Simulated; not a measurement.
## How Cr(100) screens a field

Aim: image plane and induced charge of Cr(100).

Main program and level: unnamed code; plane-wave DFT, r2SCAN, built-in PAW.

Most raw output is cut from this account.

**1. The structure**

The cell holds 6 atoms: 6 Cr. Cell: a = 2.880 Å, b = 2.880 Å, c = 25.200 Å, α = 90.0°, β = 90.0°, γ = 90.0°. Vacuum lies along c.

As a file:

```cif
data_structure
_symmetry_space_group_name_H-M 'P 1'
_symmetry_Int_Tables_number 1
_cell_length_a 2.8800
_cell_length_b 2.8800
_cell_length_c 25.2000
_cell_angle_alpha 90.000
_cell_angle_beta 90.000
_cell_angle_gamma 90.000
_cell_volume 209.02
loop_
_atom_site_label
_atom_site_type_symbol
_atom_site_fract_x
_atom_site_fract_y
_atom_site_fract_z
_atom_site_occupancy
Cr1 Cr 0.50000 0.50000 0.35714 1
Cr2 Cr 0.00000 0.00000 0.41429 1
Cr3 Cr 0.50000 0.50000 0.47143 1
Cr4 Cr 0.00000 0.00000 0.52857 1
Cr5 Cr 0.50000 0.50000 0.58571 1
Cr6 Cr 0.00000 0.00000 0.64286 1
```

**2. Atoms held, field 0**

A sawtooth potential applies the field, turning back in the middle of the vacuum. With the dipole correction the typed value is the field outside the slab. The induced dipole is small, so the SCF threshold is tight.

Input file input.yaml:

```yaml
crystal:
  lattice:
    - [2.88, 0.0, 0.0]
    - [0.0, 2.88, 0.0]
    - [0.0, 0.0, 25.2]
  atoms:
    - { symbol: Cr, position: [0.5, 0.5, 0.3571428571], spin: 2.0 }
    - { symbol: Cr, position: [0.0, 0.0, 0.4142857143], spin: -2.0 }
    - { symbol: Cr, position: [0.5, 0.5, 0.4714285714], spin: 2.0 }
    - { symbol: Cr, position: [0.0, 0.0, 0.5285714286], spin: -2.0 }
    - { symbol: Cr, position: [0.5, 0.5, 0.5857142857], spin: 2.0 }
    - { symbol: Cr, position: [0.0, 0.0, 0.6428571429], spin: -2.0 }
magnetization:
  spin_polarized: true
kpoints:
  mp_grid: { grid: [18, 18, 1] }
hamiltonian:
  xc: r2scan
scf:
  occupations: { method: fermi_dirac, width: 0.1 }
  convergence: { dr2_threshold: 1.0e-10 }
efield:
  axis: 3
  dipole_correction: true
  ramp_position: 0.97
  ramp_width: 0.06
  amplitude: 0
output:
  forces: true
  write_potential: true
  write_density: true
  volumetric_format: npy
```

Run with:

```sh
> dft run input.yaml --threads 4 --pin off --max-ram 6144MiB --backend cpu --events-out ev --progress --plain --runs-dir out
```

Wall time 2.4 min (4 threads of Arm Neoverse V2, shared host); peak memory 1.7 GiB; 9.5 min of CPU time.

This step gave:

| Item | Value |
| --- | --- |
| energy at zero smearing | -20293.4897 eV |
| site moments | 3.130, -2.388, 2.237, -2.237, 2.388, -3.130 μB |
| work function, upper face | 3.735 eV |
| dipole along the normal | 6.09e-8 e·Å |

Running mean over 1.44 Å of the planar mean; the ramp of the sawtooth is left out. Table of electron's electrostatic potential energy less the Fermi level by z:

z (Å), electron's electrostatic potential energy less the Fermi level (eV) and a bar from the least value:
```
        4        3.7 ##############################
        5        3.7 ##############################
        6        3.7 ##############################
        7        3.1 #############################
        8       -1.3 ###################
        9       -9.0 ##
       10       -9.9 
       11      -10.1 
       12      -10.0 
       13      -10.0 
       14      -10.0 
       15      -10.0 
       16       -9.5 #
       17       -3.2 ###############
       18        2.8 ############################
       19        3.6 ##############################
       20        3.7 ##############################
       21        3.7 ##############################
       22        3.7 ##############################
```

Site moment by atom:

| atom | site moment (μB) |
| --- | --- |
| Cr1 | 3.13 |
| Cr2 | -2.39 |
| Cr3 | 2.24 |
| Cr4 | -2.24 |
| Cr5 | 2.39 |
| Cr6 | -3.13 |

Force by atom:

| atom | x (eV/Å) | y (eV/Å) | z (eV/Å) | size |
| --- | --- | --- | --- | --- |
| Cr1 | 0.000 | 0.000 | -0.424 | 0.424 |
| Cr2 | 0.000 | 0.000 | -0.350 | 0.350 |
| Cr3 | 0.000 | 0.000 | 0.064 | 0.064 |
| Cr4 | 0.000 | 0.000 | -0.064 | 0.064 |
| Cr5 | 0.000 | 0.000 | 0.350 | 0.350 |
| Cr6 | 0.000 | 0.000 | 0.424 | 0.424 |

The work function of the upper face is 3.73 eV.

**3. Atoms held, field 0.05 V/Å**

input.yaml: that of step 2 with these lines changed.

```diff
@@ -26,3 +26,3 @@
   ramp_width: 0.06
-  amplitude: 0
+  amplitude: 0.05
 output:
```

The job ended after 2.5 min (4 threads; peak memory 1.7 GiB; 10 min of CPU time).

The dipole is 0.0253 e·Å.

**4. Single point, field -0.05 V/Å**

input.yaml: that of step 3 with these lines changed.

```diff
@@ -26,3 +26,3 @@
   ramp_width: 0.06
-  amplitude: 0.05
+  amplitude: -0.05
 output:
```

It took 2.5 min on 4 threads; peak memory 1.7 GiB; 9.9 min of CPU time.

The dipole is -0.0253 e·Å.

**5. Atoms held, field 0.1 V/Å**

input.yaml: that of step 4 with these lines changed.

```diff
@@ -26,3 +26,3 @@
   ramp_width: 0.06
-  amplitude: -0.05
+  amplitude: 0.1
 output:
```

It took 2.5 min on 4 threads; peak memory 1.7 GiB; 10 min of CPU time.

The dipole is 0.0506 e·Å.

**6. Single point, field -0.1 V/Å**

input.yaml: that of step 5 with these lines changed.

```diff
@@ -26,3 +26,3 @@
   ramp_width: 0.06
-  amplitude: 0.1
+  amplitude: -0.1
 output:
```

It took 2.5 min on 4 threads; peak memory 1.7 GiB.

The dipole is -0.0506 e·Å.

**7. Atoms held, field 0.2 V/Å**

input.yaml: that of step 6 with these lines changed.

```diff
@@ -26,3 +26,3 @@
   ramp_width: 0.06
-  amplitude: -0.1
+  amplitude: 0.2
 output:
```

The job ended after 2.5 min (4 threads; peak memory 1.8 GiB; 9.7 min of CPU time).

The dipole is 0.101 e·Å.

**8. Atoms held, field -0.2 V/Å**

input.yaml: that of step 7 with these lines changed.

```diff
@@ -26,3 +26,3 @@
   ramp_width: 0.06
-  amplitude: 0.2
+  amplitude: -0.2
 output:
```

The job ended after 2.5 min (4 threads; peak memory 1.7 GiB).

The dipole is -0.101 e·Å.

**9. Single point, field 0.4 V/Å**

input.yaml: that of step 8 with these lines changed.

```diff
@@ -26,3 +26,3 @@
   ramp_width: 0.06
-  amplitude: -0.2
+  amplitude: 0.4
 output:
@@ -32 +32,2 @@
   volumetric_format: npy
+  elf: true
```

Run time: 2.5 min. Hardware: 4 threads; peak memory 1.7 GiB.

Running mean over 1.44 Å of the planar mean, with the applied field; the ramp of the sawtooth is left out. Table of electron's electrostatic potential energy less the Fermi level by z:

| z (Å) | electron's electrostatic potential energy less the Fermi level (eV) |
| --- | --- |
| 4 | 2.54 |
| 5 | 2.92 |
| 6 | 3.24 |
| 7 | 3.02 |
| 8 | -1.34 |
| 9 | -8.95 |
| 10 | -9.93 |
| 11 | -10.0 |
| 12 | -9.97 |
| 13 | -9.96 |
| 14 | -10.1 |
| 15 | -9.98 |
| 16 | -9.46 |
| 17 | -3.17 |
| 18 | 2.94 |
| 19 | 4.04 |
| 20 | 4.51 |
| 21 | 4.91 |
| 22 | 5.31 |

The dipole is 0.203 e·Å.

**10. The response**

This step: plane-wave DFT, r2SCAN, built-in PAW; screening of a field by a metal slab.

The dipoles give the slope, and the difference of two potentials shows where the field is screened.

This step gave:

```
equivalent conductor thickness p/(ε₀AE)      : 11.04 Å
distance between the outer atoms             : 7.200 Å
image plane, upper face                      : 1.867 Å
induced electrons on the upper face over ε₀E : -1.009
image plane, lower face                      : 1.867 Å
induced electrons on the lower face over ε₀E : 1.009
```

Table of dipole of the cell by applied field:

| applied field (V/Å) | dipole of the cell (e·Å) |
| --- | --- |
| -0.200 | -0.101 |
| -0.100 | -0.0506 |
| -0.050 | -0.0253 |
| 0.000 | 0 |
| 0.050 | 0.0253 |
| 0.100 | 0.0506 |
| 0.200 | 0.101 |
| 0.400 | 0.203 |

Table of total moment by applied field:

| applied field (V/Å) | total moment (μB) |
| --- | --- |
| -0.200 | -0.0183 |
| -0.100 | -0.00913 |
| -0.050 | -0.00457 |
| 0.000 | 0 |
| 0.050 | 0.00457 |
| 0.100 | 0.00913 |
| 0.200 | 0.0183 |
| 0.400 | 0.0365 |

Local field over the applied field, running mean. From the potentials at -0.05 and 0.05 V/Å; running mean over 1.44 Å. The local field over applied field by z:

| z (Å) | local field over applied field |
| --- | --- |
| 4.5 | 0.992 |
| 5.0 | 0.980 |
| 5.5 | 0.953 |
| 6.0 | 0.897 |
| 6.5 | 0.791 |
| 7.0 | 0.612 |
| 7.5 | 0.368 |
| 8.0 | 0.130 |
| 8.5 | -0.00684 |
| 9.0 | -0.0324 |
| 9.5 | -0.00669 |
| 10.0 | 0.00705 |
| 10.5 | 0.00370 |
| 11.0 | -0.00384 |
| 11.5 | -0.00744 |
| 12.0 | -0.00707 |
| 12.5 | -0.00630 |
| 13.0 | -0.00651 |
| 13.5 | -0.00762 |
| 14.0 | -0.00566 |
| 14.5 | 2.8e-4 |
| 15.0 | 0.00707 |
| 15.5 | 0.00115 |
| 16.0 | -0.0232 |
| 16.5 | -0.0285 |
| 17.0 | 0.0616 |
| 17.5 | 0.266 |
| 18.0 | 0.520 |
| 18.5 | 0.729 |
| 19.0 | 0.862 |
| 19.5 | 0.935 |
| 20.0 | 0.972 |
| 20.5 | 0.988 |
| 21.0 | 0.995 |

Electrons, planar mean, per unit field. The induced electron density by z:

| z (Å) | induced electron density (e/Å³ per V/Å) |
| --- | --- |
| 4.5 | 6.5e-5 |
| 5.0 | 1.5e-4 |
| 5.5 | 3.5e-4 |
| 6.0 | 7.4e-4 |
| 6.5 | 0.00145 |
| 7.0 | 0.00245 |
| 7.5 | 0.00333 |
| 8.0 | 0.00293 |
| 8.5 | 1.6e-4 |
| 9.0 | -5.0e-4 |
| 9.5 | -1.8e-4 |
| 10.0 | 1.1e-5 |
| 10.5 | 9.0e-5 |
| 11.0 | 1.3e-4 |
| 11.5 | -1.5e-4 |
| 12.0 | 2.6e-5 |
| 12.5 | 6.3e-5 |
| 13.0 | -3.0e-5 |
| 13.5 | 7.6e-5 |
| 14.0 | -3.4e-5 |
| 14.5 | -2.4e-4 |
| 15.0 | -8.6e-5 |
| 15.5 | 1.7e-4 |
| 16.0 | 5.1e-4 |
| 16.5 | 5.4e-4 |
| 17.0 | -0.00208 |
| 17.5 | -0.00340 |
| 18.0 | -0.00287 |
| 18.5 | -0.00182 |
| 19.0 | -9.8e-4 |
| 19.5 | -4.8e-4 |
| 20.0 | -2.2e-4 |
| 20.5 | -9.2e-5 |
| 21.0 | -3.8e-5 |

By hand: between -0.05 and 0.05 V/Å the dipole changes by 0.05060 e·Å, a slope of 0.5060 e·Å²/V. A perfect conductor of thickness t has p = ε₀AEt, so t = 180.95 × 0.5060 / 8.294 = 11.04 Å (e/ε₀ = 180.95 V·Å, A in Å²). Less the 7.20 Å between the outer atoms, and halved, that puts each image plane 1.92 Å out.

The induced dipole is that of a conductor 11.04 Å thick.

**11. A changed input: efield.ramp_width = 0.04**

This step: plane-wave DFT, r2SCAN, built-in PAW.

A run with a changed input: it repeats the earlier run at 0.05 V/Å with efield.ramp_width from 0.06 to 0.04.

input.yaml: that of step 9 with these lines changed.

```diff
@@ -25,4 +25,4 @@
   ramp_position: 0.97
-  ramp_width: 0.06
-  amplitude: 0.4
+  ramp_width: 0.04
+  amplitude: 0.05
 output:
@@ -32,2 +32 @@
   volumetric_format: npy
-  elf: true
```

It took 2.5 min on 4 threads; peak memory 1.7 GiB; 10 min of CPU time.

Numbers from this step:

```
energy at zero smearing : -20293.4904 eV
total moment            : 0 μB
site moments            : 3.130, -2.388, 2.237, -2.237, 2.389, -3.130 μB
dipole along the normal : 0.02530 e·Å
```

Force by atom:

| atom | x (eV/Å) | y (eV/Å) | z (eV/Å) | size |
| --- | --- | --- | --- | --- |
| Cr1 | 0.000 | 0.000 | -0.424 | 0.424 |
| Cr2 | 0.000 | 0.000 | -0.350 | 0.350 |
| Cr3 | 0.000 | 0.000 | 0.064 | 0.064 |
| Cr4 | 0.000 | 0.000 | -0.064 | 0.064 |
| Cr5 | 0.000 | 0.000 | 0.349 | 0.349 |
| Cr6 | 0.000 | 0.000 | 0.425 | 0.425 |

| quantity | this run | earlier run | difference |
| --- | --- | --- | --- |
| dipole along the normal (e·Å) | 0.02530 | 0.02530 | 4.4e-7 |
| total moment (μB) | 0.004567 | 0.004567 | -4.6e-8 |

Nothing in the table moves by 0.01 in its unit (for the dipole 0.5 % and 5e-5 e·Å).

**12. Summary of results**

| Item | Value |
| --- | --- |
| work function | 3.73 eV |
| image plane, upper face | 1.87 Å |
| induced electrons on the upper face over ε₀E | -1.01 |
| equivalent conductor thickness p/(ε₀AE) | 11.0 Å |

What this shows: The induced charge has its centre 1.87 Å outside the outermost atoms; this is the plane from which a capacitor's gap or an image potential counts. The equivalent conductor thickness exceeds the distance between the outer atoms by 3.84 Å, about the sum of the two image-plane distances. The atoms are held at bulk positions with the tabulated experimental lattice constant. The magnetic order is the one reached from the typed start; other orders were not compared.

[Logs are printed without paths, hosts, clocks, repeated set-up lines and the standing remarks that a program may print on its own settings, such as how far it seeks lower states.]

[Hosts, paths, dates, database ids (printed as entryN), source tags and the programs' standing remarks are cut or masked in the printed files.]

[Maps of the electrostatic potential energy from the program leave out the sawtooth potential of an applied field or a dipole correction, so their vacuum need not be flat; planar profiles and work functions include it.]
